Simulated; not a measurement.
# TiRe in the B2 ordering: electron–phonon coupling and resistivity, part 3 of 4

Each step names its level of theory.

So far, coupling constant λ: step 5 (coupling and resistivity: q 2×2×2, k 6×6×6, scattering 8×8×8) 0.515; step 6 (k-mesh 8×8×8, scattering mesh 12×12×12) 0.312. Also resistivity at 300 K (μΩ cm): step 5 6.28; step 6 6.03. The relaxed cell has a = 3.083 Å (conventional setting).

The structure was built from a prototype and need not be the compound's stable phase.

### 7. Electron–phonon run: cutoff 250 eV

Level of this step: DFT PBEsol, scalar-relativistic, plane waves, PAW.

The cutoff alone departs from the run on q 2×2×2, k 6×6×6, scattering 8×8×8.

input.yaml reads:

```yaml
crystal:
  lattice:
    - [3.0834808876, 0.0, 0.0]
    - [0.0, 3.0834808876, 0.0]
    - [0.0, 0.0, 3.0834808876]
  atoms:
    - { symbol: Re, position: [0.0, 0.0, 0.0] }
    - { symbol: Ti, position: [0.5, 0.5, 0.5] }
kpoints:
  mp_grid: { grid: [6, 6, 6] }
hamiltonian:
  xc: pbesol
scf:
  occupations: { method: methfessel_paxton, width: 0.2 }
output:
  eigenvalues: true
basis:
  ecutwfc: 250.0
phonons:
  method: dfpt
  qmesh: [2, 2, 2]
  temperatures: { t_max: 1000, t_step: 50 }
  qpath:
    path:
      - [[0.0, 0.0, 0.0], [0.0, 0.5, 0.0], [0.5, 0.5, 0.0], [0.0, 0.0, 0.0], [0.5, 0.5, 0.5], [0.0, 0.5, 0.0]]
      - [[0.5, 0.5, 0.5], [0.5, 0.5, 0.0]]
    npoints: 10
  electrical_resistivity:
    mesh: [8, 8, 8]
    temperatures: [20.0, 50.0, 77.0, 100.0, 150.0, 200.0, 300.0, 400.0, 600.0, 800.0]
  electron_occupations: "off"
```

A lower cutoff is cheaper; the question is how far the property drifts.

On the command line:

```bash
$ dft run input.yaml --threads 4 --pin off --max-ram 8192MiB --backend cpu --events-out ev --progress --plain --runs-dir out
```

Numbers of over 12 decimals in the logs are rounded to 6 here.

Output:

```text
Warning: basis.ecutwfc = 250 eV is below the records' recommended 420 eV, and the density's cutoff is lower with it unless basis.ecutrho_ratio is high enough to keep the records' density cutoff: compare with a run at a higher cutoff
[...]
Crystal: 2 atoms, lattice volume = 29.317 Å³
Basis set: ecut = 250 eV, 251 PW (Γ), exchange–correlation on 32×32×32 points (8 copies of the dense FFT grid, shifted against one another)
Bands: 18, of which v1, the nominal top of the filled ones, is band 14 counted from 1 (13 counted from 0)
Symmetry: 48 space group operations
k-points: 20 of 216
[...]
SCF iter   1: F=—  HF=-13209.998204 eV  |F-HF|=—  |Δ(HF+E_count)|=         —  Δρ=3.66e-2  dr2=2.00e-1  ethr=1.77e-3  ⟨swp⟩=3.7  Hψ=1276  notcnv=0
[...]
SCF iter   8: F=-13209.915995 eV  HF=-13209.915995 eV  |F-HF|=5.46e-12  |Δ(HF+E_count)|=  1.82e-11  S|Δr|=    0.00e0  Δρ=3.32e-8  dr2=2.00e-13  ethr=1.00e-12  ⟨swp⟩=4.4  Hψ=1260  notcnv=0
SCF 1 converged in 8 iterations: F = -13209.915995 eV  dr2 = 2.00e-13
[...]
SCF iter   1: F=—  HF=-13209.998204 eV  |F-HF|=—  |Δ(HF+E_count)|=         —  Δρ=3.66e-2  dr2=2.00e-1  ethr=1.77e-3  ⟨swp⟩=3.7  Hψ=1276  notcnv=0
[...]
SCF iter   8: F=-13209.915995 eV  HF=-13209.915995 eV  |F-HF|=3.64e-12  |Δ(HF+E_count)|=  1.82e-11  S|Δr|=    0.00e0  Δρ=3.22e-8  dr2=1.84e-13  ethr=1.00e-12  ⟨swp⟩=2.0  Hψ=711  notcnv=0
SCF 2 converged in 8 iterations: F = -13209.915995 eV  dr2 = 1.84e-13
[...]
SCF converged after 8 iterations
[...]
Free energy (F): -13209.915995 eV
[...]
Internal energy: -13209.928106 eV  (E = F + TS)
E sigma→0 (E₀):  -13209.919023 eV
Entropy (-TS):   0.012110 eV (6.055 meV/atom)
Fermi energy:    19.508709 eV
[...]
--- Band table (eV; the first three rows and the last of 20) ---
  k-point 0: bands = [... 10 lower, 15.1697, 19.3810, 19.3810, 19.3810, 22.5692, 22.5692, 24.5619, 24.5619]
  k-point 1: bands = [... 10 lower, 15.5857, 19.2969, 19.2969, 19.6319, 21.9013, 22.7450, 23.3606, 23.3606]
  k-point 2: bands = [... 10 lower, 16.5170, 19.2565, 19.2565, 20.3348, 20.4143, 21.6239, 21.6239, 22.9916]
  k-point 19: bands = [... 10 lower, 16.8986, 18.8242, 18.8242, 18.8242, 22.6610, 22.6610, 23.2529, 23.2529]
[...]
ASR residual: 7.247e-5 → 0.000e0 eV/Å²; symmetrization residual: 8.896e-8 eV/Å²
  ASR residual per site (eV/Å²): 4.40e-5 7.25e-5
  Γ frequencies (cm⁻¹): 0.00 0.00 0.00 288.60 288.60 288.60
--- Phonons (arbitrary-q DFPT): 4 irreducible q on the 2×2×2 mesh ---
[...]
interpolated dispersion: 62 rows × 6 modes
[...]
--- Electrical resistivity: potentials and phonons of a 2×2×2 supercell ---
[...]
at the Fermi level of each mesh (of a tensor a third of its trace):
[...]
8×8×8                     0.6981              7.8512    0.3015    0.2961          22.920
          4×4×4                     0.7703              6.0984    0.3385    0.3519          23.456
  resistivity on the deck's mesh, µΩ·cm:
[...]
20.00     1.6027e-3              no     1.6027e-3     1.6027e-3     1.6027e-3       3.2105e-3         2.3275e-3
     50.00     1.3047e-1              no     1.3047e-1     1.3047e-1     1.3047e-1       1.8021e-1         1.4300e-1
     77.00     4.9252e-1              no     4.9252e-1     4.9252e-1     4.9252e-1       5.8976e-1         5.3375e-1
    100.00     9.1426e-1              no     9.1426e-1     9.1426e-1     9.1426e-1        1.0380e0         9.8613e-1
    150.00      1.9700e0              no      1.9700e0      1.9700e0      1.9700e0        2.1208e0          2.1021e0
    200.00      3.0560e0              no      3.0560e0      3.0560e0      3.0560e0        3.2308e0          3.2399e0
    300.00      5.1936e0              no      5.1936e0      5.1936e0      5.1936e0        5.4668e0          5.4745e0
    400.00      7.3367e0              no      7.3367e0      7.3367e0      7.3367e0        7.7730e0          7.7124e0
    600.00      1.1702e1              no      1.1702e1      1.1702e1      1.1702e1        1.2629e1          1.2270e1
    800.00      1.6150e1              no      1.6150e1      1.6150e1      1.6150e1        1.7722e1          1.6913e1
[...]
vibrations of 8 cells: unjudged by the run; compare a larger repeat
[...]
```

It took 11 s on 4 threads of Intel Xeon Platinum 8488C (Sapphire Rapids), shared host; peak memory 0.56 GiB; 37 s of CPU time.

This step gave:

```
zero point energy                                 : 0.08147 eV/cell
highest frequency, solved or plainly interpolated : 361.5 cm⁻¹
Debye temperature (second moment)                 : 436 K
resistivity at 300 K                              : 5.194 μΩ cm
coupling constant λ                               : 0.3015
density of states at the Fermi level              : 0.6981 states/eV a spin and cell
log mean phonon energy ħω_log                     : 22.92 meV
transport coupling constant λ_tr                  : 0.2961, 0.2961, 0.2961 (xx, yy, zz)
Drude plasma energy                               : 7.851, 7.851, 7.851 eV (xx, yy, zz)
resistivity times mean free path                  : 6.132, 6.132, 6.132 × 10⁻¹⁶ Ω m² (xx, yy, zz)
second-moment phonon energy ħω₂                   : 26.68 meV, from the broadened α²F curve
coupling λ by branch                              : 0.065, 0.0651, 0.0561, 0.0428, 0.0408, 0.0318 (branches by rank of frequency)
```

Phonon-limited, linearised Boltzmann equation on a 8x8x8 mesh. Resistivity, along x against temperature:

```csv
temperature (K),"resistivity, along x (μΩ cm)"
20,0.00160
50,0.131
77,0.492
100,0.914
150,1.97
200,3.06
300,5.19
400,7.34
600,11.7
800,16.1
```

By its own test the run is not converged in the mesh. λ = 0.301 and 5.19 μΩ cm at 300 K, against 0.515 and 6.28 in the run with q 2×2×2, k 6×6×6, scattering 8×8×8 (-41.5 % and -17.3 %). N(E_F) moves by -67.6 % and the coupling-weighted phonon energy by +10.7 %; λ goes as N/ω², which would give -73.5 % if the matrix elements stayed. The run's own test puts 89 % between its two finest meshes on the component of the resistivity at 300 K that moves most, more than that change; on the next coarser mesh the mean ρ changes by -11.5 % between the two runs, against -17.3 % on the finest. By the run's own test λ moves by 12 % between its two finest scattering meshes. A setting like this serves as a test and not for results.

### 8. Deformation potentials: norm-conserving files, Fermi–Dirac smearing of 0.1 eV

The exported deformation potentials allow the same Gaussian double-delta sums that other programs print.

This step: DFT PBEsol, scalar-relativistic, plane waves, norm-conserving pseudopotentials.

input.yaml, the sections that differ from step 7:

```yaml
kpoints:
  mp_grid: { grid: [12, 12, 12] }
hamiltonian:
  xc: pbesol
  pseudopotentials: { kind: nc }
scf:
  occupations: { method: fermi_dirac, width: 0.1 }
  n_extra_bands: 14
phonons:
  method: dfpt
  qmesh: [2, 2, 2]
  temperatures: { t_max: 1000, t_step: 50 }
  qpath:
    path:
      - [[0.0, 0.0, 0.0], [0.0, 0.5, 0.0], [0.5, 0.5, 0.0], [0.0, 0.0, 0.0], [0.5, 0.5, 0.5], [0.0, 0.5, 0.0]]
      - [[0.5, 0.5, 0.5], [0.5, 0.5, 0.0]]
    npoints: 10
  electron_phonon_deformation_potentials: { window_half_width: 2.5 }
# crystal, output: as in step 7
# basis: removed
```

Output:

```text
[...]
Crystal: 2 atoms, lattice volume = 29.317 Å³
Basis set: ecut = 1142.878222 eV, 2553 PW (Γ), exchange–correlation on 72×72×72 points (8 copies of the dense FFT grid, shifted against one another)
Bands: 28, of which v1, the nominal top of the filled ones, is band 14 counted from 1 (13 counted from 0)
Symmetry: 48 space group operations
k-points: 84 of 1728
[...]
SCF iter   1: F=—  HF=-3976.609203 eV  |F-HF|=—  |Δ(HF+E_count)|=         —  Δρ=8.83e-2  dr2=3.15e0  ethr=3.10e-3  ⟨swp⟩=6.1  Hψ=12683  notcnv=0  defer=112
[...]
SCF iter  12: F=-3975.969921 eV  HF=-3975.969921 eV  |F-HF|=1.82e-12  |Δ(HF+E_count)|=  2.27e-11  Δρ=7.20e-8  dr2=1.06e-12  ethr=1.00e-12  ⟨swp⟩=13.6  Hψ=17056  notcnv=0
SCF 1 converged in 12 iterations: F = -3975.969921 eV  dr2 = 1.06e-12
[...]
SCF converged after 12 iterations
Free energy (F): -3975.969921 eV
[...]
Internal energy: -3975.923552 eV  (E = F + TS)
E sigma→0 (E₀):  -3975.946736 eV
Entropy (-TS):   -0.046369 eV (-23.185 meV/atom)
Fermi energy:    19.596844 eV
[...]
--- Band table (eV; the first three rows and the last of 84) ---
  k-point 0: bands = [... 10 lower, 15.1981, 19.5496, 19.5496, 19.5496, 22.5872, 22.5872, 24.5766, 24.5766, ... 10 higher]
  k-point 1: bands = [... 10 lower, 15.3199, 19.5218, 19.5218, 19.6129, 22.4108, 22.6489, 24.1752, 24.1752, ... 10 higher]
  k-point 2: bands = [... 10 lower, 15.6603, 19.4532, 19.4532, 19.7998, 21.9208, 22.8205, 23.3356, 23.3356, ... 10 higher]
  k-point 83: bands = [... 10 lower, 16.9826, 18.8971, 18.8971, 18.8971, 22.7960, 22.7960, 23.5102, 23.5102, ... 10 higher]
[...]
ASR residual: 2.357e-4 → 0.000e0 eV/Å²; symmetrization residual: 7.315e-12 eV/Å²
  ASR residual per site (eV/Å²): 7.85e-5 2.36e-4
  Γ frequencies (cm⁻¹): 0.00 0.00 0.00 277.32 277.32 277.32
--- Phonons (arbitrary-q DFPT): 4 irreducible q on the 2×2×2 mesh ---
[...]
interpolated dispersion: 62 rows × 6 modes
[...]
Electron–phonon deformation potentials of 4 wavevectors written to <dir>
```

Elapsed: 76 s, on 4 threads; peak memory 2.9 GiB.

Numbers from this step:

```
zero point energy                                 : 0.07566 eV/cell
highest frequency, solved or plainly interpolated : 341.1 cm⁻¹
Debye temperature (second moment)                 : 406 K
```

Allen's double-delta sum on the run's k mesh, delta = exp(-(x/sigma)^2)/(sigma sqrt(pi)); at the zone centre the sum is no linewidth. Double-delta sums:

```csv
q1,q2,q3,star,mode,omega (meV),"lambda_q, sigma 0.05 eV","lambda_q, sigma 0.1 eV","lambda_q, sigma 0.2 eV","lambda_q, sigma 0.3 eV","lambda_q, sigma 0.4 eV",half width at sigma 0.2 (meV),<D²> at sigma 0.2 ((eV/Å)²),nesting at sigma 0.2 (1/eV²)
0,0,0,1,1,-2.17e-7,-,-,-,-,-,1.87e-5,2.22e-4,1.504
0,0,0,1,2,1.88e-7,-,-,-,-,-,1.87e-5,2.22e-4,1.504
0,0,0,1,3,2.17e-7,-,-,-,-,-,1.87e-5,2.22e-4,1.504
0,0,0,1,4,34.38,3.76e-5,3.92e-4,0.02052,0.02596,0.0245,0.04804,0.5692,1.504
0,0,0,1,5,34.38,3.76e-5,3.92e-4,0.02052,0.02596,0.0245,0.04804,0.5692,1.504
0,0,0,1,6,34.38,3.76e-5,3.92e-4,0.02052,0.02596,0.0245,0.04804,0.5692,1.504
0,0,-0.5,3,1,14.84,5.03e-4,0.04135,0.1031,0.1104,0.1215,0.04496,1.704,0.4702
0,0,-0.5,3,2,14.84,5.03e-4,0.04135,0.1031,0.1104,0.1215,0.04496,1.704,0.4702
0,0,-0.5,3,3,20.7,5.26e-4,0.009927,0.02504,0.03086,0.03433,0.02125,0.8057,0.4702
0,0,-0.5,3,4,24.15,2.36e-4,0.01125,0.06621,0.09656,0.1073,0.07647,2.899,0.4702
0,0,-0.5,3,5,24.15,2.36e-4,0.01125,0.06621,0.09656,0.1073,0.07647,2.899,0.4702
0,0,-0.5,3,6,42.29,0.05211,0.03178,0.04735,0.05487,0.05745,0.1677,6.357,0.4702
0,-0.5,-0.5,3,1,16.72,0.01002,0.06592,0.06098,0.07413,0.09391,0.03375,1.213,0.4958
0,-0.5,-0.5,3,2,16.72,0.01002,0.06592,0.06098,0.07413,0.09391,0.03375,1.213,0.4958
0,-0.5,-0.5,3,3,19.93,4.77e-7,0.006219,0.01441,0.01856,0.02456,0.01134,0.4077,0.4958
0,-0.5,-0.5,3,4,31.53,3.80e-6,0.03808,0.072,0.05599,0.05031,0.1418,5.098,0.4958
0,-0.5,-0.5,3,5,38.49,0.01423,0.05256,0.03943,0.04316,0.04815,0.1157,4.16,0.4958
0,-0.5,-0.5,3,6,38.49,0.01423,0.05256,0.03943,0.04316,0.04815,0.1157,4.16,0.4958
-0.5,-0.5,-0.5,1,1,19.02,1.26e-6,0.01126,0.08976,0.1375,0.1691,0.0643,4.566,0.251
-0.5,-0.5,-0.5,1,2,19.02,1.26e-6,0.01126,0.08976,0.1375,0.1691,0.0643,4.566,0.251
-0.5,-0.5,-0.5,1,3,19.02,1.26e-6,0.01126,0.08976,0.1375,0.1691,0.0643,4.566,0.251
-0.5,-0.5,-0.5,1,4,38.12,1.37e-7,0.001175,0.01028,0.01803,0.02621,0.02958,2.101,0.251
-0.5,-0.5,-0.5,1,5,38.12,1.37e-7,0.001175,0.01028,0.01803,0.02621,0.02958,2.101,0.251
-0.5,-0.5,-0.5,1,6,38.12,1.37e-7,0.001175,0.01028,0.01803,0.02621,0.02958,2.101,0.251
```

Mean over the q mesh without its centre; few wavevectors enter, so none of the widths can be taken as converged. Table of coupling constant λ, lambda by Gaussian width:

```csv
Gaussian width (eV),"coupling constant λ, lambda"
0.050,0.0440
0.100,0.189
0.200,0.342
0.300,0.413
0.400,0.473
```

Among the solved wavevectors the lowest mode, translations apart, is 120 cm⁻¹, so these are real on this k mesh.

### 9. Resistivity: q 3×3×3, k 9×9×9, scattering 16×16×16

The next rung changes the q mesh, which sets the reach of the force constants and couplings; the k mesh of the density and its response; the scattering mesh, which samples the Fermi surface; the phonon self-energy between the q points, now taken in.

This step: DFT PBEsol, scalar-relativistic, plane waves, PAW.

input.yaml, the sections that differ from step 8:

```yaml
kpoints:
  mp_grid: { grid: [9, 9, 9] }
hamiltonian:
  xc: pbesol
scf:
  occupations: { method: methfessel_paxton, width: 0.2 }
phonons:
  method: dfpt
  qmesh: [3, 3, 3]
  temperatures: { t_max: 1000, t_step: 50 }
  qpath:
    path:
      - [[0.0, 0.0, 0.0], [0.0, 0.5, 0.0], [0.5, 0.5, 0.0], [0.0, 0.0, 0.0], [0.5, 0.5, 0.5], [0.0, 0.5, 0.0]]
      - [[0.5, 0.5, 0.5], [0.5, 0.5, 0.0]]
    npoints: 10
  electrical_resistivity:
    mesh: [16, 16, 16]
    temperatures: [20.0, 50.0, 77.0, 100.0, 150.0, 200.0, 300.0, 400.0, 600.0, 800.0]
# crystal, output: as in step 8
```

Output:

```text
[...]
Crystal: 2 atoms, lattice volume = 29.317 Å³
Basis set: ecut = 420 eV, 587 PW (Γ), exchange–correlation on 48×48×48 points (8 copies of the dense FFT grid, shifted against one another)
Bands: 18, of which v1, the nominal top of the filled ones, is band 14 counted from 1 (13 counted from 0)
Symmetry: 48 space group operations
k-points: 35 of 729
[...]
600.00      1.2519e1              no      1.2519e1      1.2519e1      1.2519e1        1.3556e1          1.3219e1
    800.00      1.7065e1              no      1.7065e1      1.7065e1      1.7065e1        1.8853e1          1.8013e1
[...]
vibrations of 27 cells: unjudged by the run; compare a larger repeat
[...]
at the force constants' own smearing the fine mesh and the k-points of their solves give squared frequencies that differ by 7.8 % of the larger at the most, at (0.3333, 0.3333, 0.3333)
[key lines of the parts left out:]
SCF converged after 8 iterations
Free energy (F): -13211.941798 eV
Fermi energy:    19.472447 eV
```

Run time: 1.8 min. Hardware: 4 threads; peak memory 2.8 GiB; 6.7 min of CPU time.

Numbers from this step:

```
zero point energy                                 : 0.07528 eV/cell
highest frequency, solved or plainly interpolated : 333.3 cm⁻¹
Debye temperature (second moment)                 : 404 K
resistivity at 300 K                              : 5.809 μΩ cm
coupling constant λ                               : 0.3132
density of states at the Fermi level              : 0.6142 states/eV a spin and cell
log mean phonon energy ħω_log                     : 19.97 meV
transport coupling constant λ_tr                  : 0.3094, 0.3094, 0.3094 (xx, yy, zz)
Drude plasma energy                               : 7.805, 7.805, 7.805 eV (xx, yy, zz)
resistivity times mean free path                  : 6.339, 6.339, 6.339 × 10⁻¹⁶ Ω m² (xx, yy, zz)
second-moment phonon energy ħω₂                   : 24.02 meV, from the broadened α²F curve
coupling λ by branch                              : 0.0758, 0.0661, 0.0584, 0.0434, 0.0388, 0.0307 (branches by rank of frequency)
```

(Continued in part 4 of 4.)

[Logs are printed without paths, hosts, clocks, repeated set-up lines and the standing remarks that a program may print on its own settings, such as how far it seeks lower states.]

[Hosts, paths, dates, database ids (printed as entryN), source tags and the programs' standing remarks are cut or masked in the printed files.]
